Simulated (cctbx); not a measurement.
**Accept or mend?**

Cell a = 6.0580 Å, b = 6.8190 Å, c = 3.3380 Å, α = 90.00°, β = 90.00°, γ = 90.00°; space group Pnnm (no. 58). The compound is As2Pb.

Simulated single-crystal data (cctbx): Cu Kα, λ = 1.54184 Å, to d = 0.83 Å, 80 % of the full sphere, strongest reflection 70000 counts, noise from counting, a 2 % proportional error and a noise floor of 4 counts (s.d.); no absorption.

An anisotropic refinement with weights 1/σ² prints:

```text
Rint 0.015, 149 unique reflections to 0.83 A
cycle     R1     wR2    GooF  max shift (A)
   1  0.3422  0.6550  53.771   0.00000
final R1 0.3422 wR2 0.6550 GooF 53.771  parameters 10  data/parameter 14.9
atom        x        y        z      Ueq    occ   su(xyz)  su(Uiso or U11)
Pb1    0.50000  0.50000  0.50000   0.0086  1.000  0.00000  0.0078
P1     0.33301  0.87375  0.50000   0.0090  1.000  0.01219  0.0309
difference map: max 90.77 min -8.06 rms 7.11
Q1    0.1679  0.3729  0.0000    4   93.44  0.01 A from P1
Q2    0.0000  0.0000  0.0000    2   81.85  0.00 A from Pb1
Q3    0.2228  0.7181  0.5000    4    5.87  1.25 A from P1
Q4    0.1699  0.9129  0.0000    4    5.49  1.19 A from Pb1
Q5    0.1890  0.0069  0.5000    4    5.18  1.26 A from P1
Q6    0.0060  0.2739  0.0000    4    4.66  1.19 A from P1
```

Q: Accept it or mend it, and why?

Mend it. The fault: wrong element: P1 is As. Against the right model at the same level, R1 goes from 0.0042 to 0.3422 and GooF from 0.88 to 53.77 and the top difference peak, 93.4 e/Å³, lies on P1. P1 has 18 electrons too few and its U shrinks to make up, as expected.

The compound is As2Pb. The right model at the same level gives:

```text
Rint 0.015, 149 unique reflections to 0.83 A
cycle     R1     wR2    GooF  max shift (A)
   1  0.0059  0.0160   1.317   0.00025
   2  0.0042  0.0107   0.877   0.00000
final R1 0.0042 wR2 0.0107 GooF 0.877  parameters 10  data/parameter 14.9
atom        x        y        z      Ueq    occ   su(xyz)  su(Uiso or U11)
Pb1    0.50000  0.50000  0.50000   0.0086  1.000  0.00000  0.0001
As1    0.33301  0.87371  0.50000   0.0090  1.000  0.00005  0.0001
difference map: max 0.34 min -0.31 rms 0.08
Q1    0.1265  0.8880  0.0000    4    0.34  1.08 A from Pb1
Q2    0.0327  0.6748  0.0000    4    0.33  1.25 A from As1
Q3    0.1566  0.2363  0.0000    4    0.32  0.94 A from As1
Q4    0.0000  0.5000  0.0000    2    0.28  1.33 A from As1
Q5    0.1931  0.1223  0.0000    4    0.26  1.44 A from Pb1
Q6    0.1513  0.5995  0.0000    4    0.25  1.54 A from As1
```

This is a model crystal, built by substitution and not relaxed, with assumed displacement parameters.

What the underlying runs cost (cctbx, As2Pb), all on 1 thread of Arm Neoverse N1, shared host:

| run | wall time |
| --- | --- |
| refinement | 0.48 s |
| refinement (altered settings) | 0.46 s |

[Middle refinement cycles are left out of these outputs.]

[Logs are printed without paths, hosts, clocks, repeated set-up lines and the standing remarks that a program may print on its own settings, such as how far it seeks lower states.]
